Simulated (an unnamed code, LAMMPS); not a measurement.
# Glassy 67P2O5-20BaO-13Al2O3 (mol %) (86 atoms) in motion, part 2 of 3

Aim: follow glassy 67P2O5-20BaO-13Al2O3 (mol %) (86 atoms) for a short time with forces from DFT, then look at structure and electrons in the last frame.

unnamed code; Kohn-Sham DFT, LDA, PAW (set soft_2), plane waves.

The cell: 20 P, 3 Ba, 4 Al and 59 O. The quench rate of 20 K/ps is orders of magnitude faster than experiment. The starting topology of bonds comes from the classical model. Sampling is at Γ alone, for a cell whose shortest periodic width is 11 Å. Spin–orbit coupling is left out.

So far: The structure; Making the structure; Dynamics at 400 K.

## 3. Dynamics at 400 K (continued)

Rows from the run:

| time (fs) | T (K) | potential (meV/atom) | conserved (meV/atom) |
| --- | --- | --- | --- |
| 0.0 | 400 | 0.0 | 0.00 |
| 17.0 | 562 | -21.0 | -0.06 |
| 33.0 | 414 | -2.6 | 0.03 |
| 50.0 | 591 | -26.9 | -0.04 |
| 66.0 | 636 | -36.1 | -0.05 |
| 83.0 | 591 | -35.5 | -0.02 |
| 100.0 | 513 | -30.9 | -0.02 |
| 116.0 | 571 | -41.6 | -0.07 |
| 133.0 | 465 | -31.0 | -0.02 |
| 149.0 | 503 | -38.5 | -0.04 |
| 166.0 | 449 | -34.2 | -0.05 |
| 183.0 | 426 | -33.8 | -0.05 |
| 199.0 | 441 | -38.1 | -0.05 |
| 216.0 | 433 | -39.7 | -0.06 |
| 232.0 | 429 | -41.5 | -0.06 |
| 249.0 | 405 | -40.7 | -0.06 |

Mean square displacement from the first frame to the last: P 0.16 Å², Ba 0.45 Å², Al 0.079 Å², O 0.40 Å².

Mean square displacement against time lag:

| time lag (fs) | Al (Å²) | Ba (Å²) | O (Å²) | P (Å²) |
| --- | --- | --- | --- | --- |
| 1.0 | 5.2e-5 | 1.5e-5 | 7.2e-5 | 4.1e-5 |
| 11.0 | 0.00574 | 0.00182 | 0.00787 | 0.00432 |
| 16.0 | 0.0110 | 0.00387 | 0.0151 | 0.00792 |
| 26.0 | 0.0217 | 0.0103 | 0.0317 | 0.0148 |
| 37.0 | 0.0298 | 0.0210 | 0.0521 | 0.0211 |
| 47.0 | 0.0350 | 0.0338 | 0.0723 | 0.0268 |
| 52.0 | 0.0379 | 0.0414 | 0.0830 | 0.0305 |
| 63.0 | 0.0460 | 0.0603 | 0.109 | 0.0416 |
| 73.0 | 0.0527 | 0.0800 | 0.135 | 0.0531 |
| 78.0 | 0.0552 | 0.0907 | 0.148 | 0.0585 |
| 88.0 | 0.0586 | 0.113 | 0.173 | 0.0689 |
| 99.0 | 0.0622 | 0.140 | 0.200 | 0.0806 |
| 109.0 | 0.0660 | 0.166 | 0.225 | 0.0920 |
| 114.0 | 0.0673 | 0.180 | 0.237 | 0.0976 |
| 125.0 | 0.0684 | 0.211 | 0.261 | 0.109 |

Over the second half of 249 fs the temperature averages 454 K, falling from about 496 to 426 K (means over the first and last quarter of that half). The conserved energy stays within 0.12 meV/atom, peak to peak. From first frame to last Ba has the largest mean square displacement, 0.45 Å² at the end; the farthest move is 1.30 Å. The count of bonds goes from 115 in the first frame to 115 in the last, by one set of cutoffs: 2 pairs passed out of them and 2 came within. The run spans 0.25 ps, too short for its means to be equilibrium values.

## 4. Distances and neighbours late in the run

The g(r) is a mean over the second half; what follows it is taken at the last frame.

Density 2.77 g/cm³, 14.53 Å³ an atom.

Mean of 14 frames. Pair distribution functions g(r), in bins of 0.2 Å:

| r (Å) | total | O-O | O-P | O-Al | O-Ba | P-P | P-Al |
| --- | --- | --- | --- | --- | --- | --- | --- |
| 1.40 | 1.50 | 0.00 | 4.68 | 0.00 | 0.00 | 0.00 | 0.00 |
| 1.60 | 2.97 | 0.00 | 8.98 | 1.64 | 0.00 | 0.00 | 0.00 |
| 1.80 | 0.71 | 0.00 | 0.45 | 8.79 | 0.00 | 0.00 | 0.00 |
| 2.00 | 0.06 | 0.00 | 0.00 | 0.90 | 0.00 | 0.00 | 0.00 |
| 2.20 | 0.01 | 0.01 | 0.00 | 0.09 | 0.00 | 0.00 | 0.00 |
| 2.40 | 1.33 | 2.62 | 0.00 | 0.16 | 1.76 | 0.00 | 0.00 |
| 2.60 | 1.83 | 3.53 | 0.00 | 0.29 | 3.29 | 0.02 | 0.00 |
| 2.80 | 0.71 | 1.00 | 0.21 | 0.04 | 1.32 | 2.04 | 0.00 |
| 3.00 | 0.75 | 0.65 | 0.38 | 0.39 | 0.72 | 3.20 | 4.45 |
| 3.20 | 0.74 | 0.57 | 0.86 | 0.56 | 0.17 | 0.70 | 5.54 |
| 3.40 | 0.78 | 0.63 | 1.18 | 0.81 | 0.40 | 0.00 | 0.79 |
| 3.60 | 0.95 | 0.72 | 1.42 | 1.17 | 0.41 | 0.22 | 0.07 |
| 3.80 | 1.08 | 0.85 | 1.42 | 1.67 | 0.57 | 0.43 | 0.33 |
| 4.00 | 1.21 | 0.78 | 1.68 | 2.71 | 0.92 | 0.61 | 1.22 |
| 4.20 | 1.04 | 0.87 | 1.09 | 2.07 | 1.04 | 0.79 | 1.94 |
| 4.40 | 1.00 | 1.10 | 0.74 | 1.08 | 1.30 | 1.33 | 1.35 |
| 4.60 | 1.10 | 1.39 | 0.72 | 0.68 | 1.18 | 1.22 | 1.02 |
| 4.80 | 1.14 | 1.38 | 0.89 | 0.56 | 1.11 | 1.32 | 1.22 |
| 5.00 | 1.04 | 1.20 | 0.85 | 0.51 | 1.51 | 1.17 | 0.96 |
| 5.20 | 0.91 | 0.87 | 0.92 | 0.61 | 1.09 | 1.34 | 1.10 |

Bonds by pair of elements; cutoffs follow the first minimum of g(r), held within bounds set by covalent radii, and pairs that aren't listed don't count as bonded:

| pair A-B | cutoff (Å) | bonds | mean length (Å) | spread (Å) | shortest (Å) | B about A | A about B |
| --- | --- | --- | --- | --- | --- | --- | --- |
| O-P | 2.11 | 80 | 1.55 | 0.073 | 1.42 | 1.36 | 4 |
| O-Al | 2.23 | 18 | 1.83 | 0.134 | 1.63 | 0.305 | 4.5 |
| O-Ba | 3.29 | 17 | 2.66 | 0.176 | 2.34 | 0.288 | 5.67 |

How many atoms have how many bonded neighbours:

| element | mean | 1 | 2 | 3 | 4 | 5 | 6 |
| --- | --- | --- | --- | --- | --- | --- | --- |
| Al | 4.5 | 0 | 0 | 0 | 2 | 2 | 0 |
| Ba | 5.67 | 0 | 0 | 0 | 0 | 1 | 2 |
| O | 1.95 | 6 | 50 | 3 | 0 | 0 | 0 |
| P | 4 | 0 | 0 | 0 | 20 | 0 | 0 |

Bond angles, per cent of each kind in bins of 5°:

| angle (°) | O-P-O | O-Ba-O | O-Al-O | P-O-P | Al-O-P |
| --- | --- | --- | --- | --- | --- |
| 50–55 | 0.0 | 2.5 | 0.0 | 0.0 | 0.0 |
| 55–60 | 0.0 | 5.0 | 0.0 | 0.0 | 0.0 |
| 60–65 | 0.0 | 0.0 | 0.0 | 0.0 | 0.0 |
| 65–70 | 0.0 | 12.5 | 0.0 | 0.0 | 0.0 |
| 70–75 | 0.0 | 5.0 | 0.0 | 0.0 | 0.0 |
| 75–80 | 0.0 | 7.5 | 0.0 | 0.0 | 0.0 |
| 80–85 | 0.0 | 7.5 | 6.2 | 0.0 | 0.0 |
| 85–90 | 0.0 | 5.0 | 18.8 | 0.0 | 0.0 |
| 90–95 | 1.7 | 2.5 | 9.4 | 0.0 | 0.0 |
| 95–100 | 8.3 | 2.5 | 9.4 | 0.0 | 0.0 |
| 100–105 | 22.5 | 7.5 | 6.2 | 0.0 | 0.0 |
| 105–110 | 25.0 | 5.0 | 6.2 | 0.0 | 0.0 |
| 110–115 | 20.8 | 7.5 | 12.5 | 0.0 | 0.0 |
| 115–120 | 13.3 | 5.0 | 9.4 | 9.5 | 0.0 |
| 120–125 | 5.8 | 2.5 | 9.4 | 9.5 | 0.0 |
| 125–130 | 2.5 | 5.0 | 0.0 | 19.0 | 5.6 |
| 130–135 | 0.0 | 2.5 | 0.0 | 4.8 | 11.1 |
| 135–140 | 0.0 | 2.5 | 3.1 | 9.5 | 5.6 |
| 140–145 | 0.0 | 2.5 | 0.0 | 28.6 | 11.1 |
| 145–150 | 0.0 | 5.0 | 3.1 | 19.0 | 22.2 |
| 150–155 | 0.0 | 2.5 | 3.1 | 0.0 | 33.3 |
| 155–160 | 0.0 | 2.5 | 0.0 | 0.0 | 5.6 |
| 160–165 | 0.0 | 0.0 | 3.1 | 0.0 | 0.0 |
| 165–170 | 0.0 | 0.0 | 0.0 | 0.0 | 5.6 |

Bond angles (no mean is given where the spread exceeds 20°):

| angle | count | mean (°) | spread (°) |
| --- | --- | --- | --- |
| O-P-O | 120 | 109 | 7.2 |
| O-Ba-O | 40 | - | - |
| O-Al-O | 32 | - | - |
| P-O-P | 21 | 136 | 10 |
| Al-O-P | 18 | 147 | 9.6 |

Oxygen atoms by the number of network formers (Si, P, Ge, B, Al, As, Ga) bound to them:

| network formers bound to O | O atoms | per cent |
| --- | --- | --- |
| 0 | 0 | 0 |
| 1 | 20 | 33.9 |
| 2 | 39 | 66.1 |

Network units: each former by its oxygen neighbours and how many of them bridge to another former:

| former | O neighbours | bridging O | atoms |
| --- | --- | --- | --- |
| P | 4 | 2 | 3 |
| P | 4 | 3 | 14 |
| P | 4 | 4 | 3 |
| Al | 4 | 4 | 2 |
| Al | 5 | 5 | 2 |

Bond length by coordination (bonds to H left out):

| element | coordination | atoms | mean bond length (Å) |
| --- | --- | --- | --- |
| Al | 4 | 2 | 1.76 |
| Al | 5 | 2 | 1.88 |
| Ba | 5 | 1 | 2.62 |
| Ba | 6 | 2 | 2.67 |
| O | 1 | 6 | 1.46 |
| O | 2 | 50 | 1.74 |
| O | 3 | 3 | 2.12 |

Rings of the network by King's shortest-path rule, up to 12 atoms, one path for each pair of neighbours; H, halogens, alkali and alkaline-earth atoms are left out, and the last column divides by all other atoms, bonded or not:

| ring size (atoms) | rings | per network atom |
| --- | --- | --- |
| 8 | 3 | 0.036 |
| 10 | 5 | 0.06 |
| 12 | 4 | 0.048 |

First main peaks of g(r), for some of the pairs, lie near 2.5 Å (O-O), 1.5 Å (O-P), 1.8 Å (O-Al), 2.6 Å (O-Ba), 2.9 Å (P-P) and 3.1 Å (P-Al). Counting bonds as in the table, 50 % of Al atoms have 4 and as many 5, 67 % of Ba atoms have 6, 85 % of O atoms have 2 and all P atoms have 4 bonded neighbours. The O-P-O angle averages 109° with a spread of 7°. 66 % of the oxygens bridge two formers (P and Al) and 34 % are non-bridging. The commonest P unit has 4 oxygens, 3 of them shared with other formers (14 of 20 atoms). Rings of 10 atoms are the most common (42 % of those counted); sizes run from 8 to 12, where the search stops.

Measured cost: 20 min on 4 threads of Arm Neoverse V2, shared host (unnamed code, dynamics of 249 steps, LDA, Ba3Al4P20O59, 86 atoms, k-mesh 1×1×1, cutoff 420 eV).

[end of part 2 of 3]

[Hosts, paths, dates, database ids (printed as entryN), source tags and the programs' standing remarks are cut or masked in the printed files.]
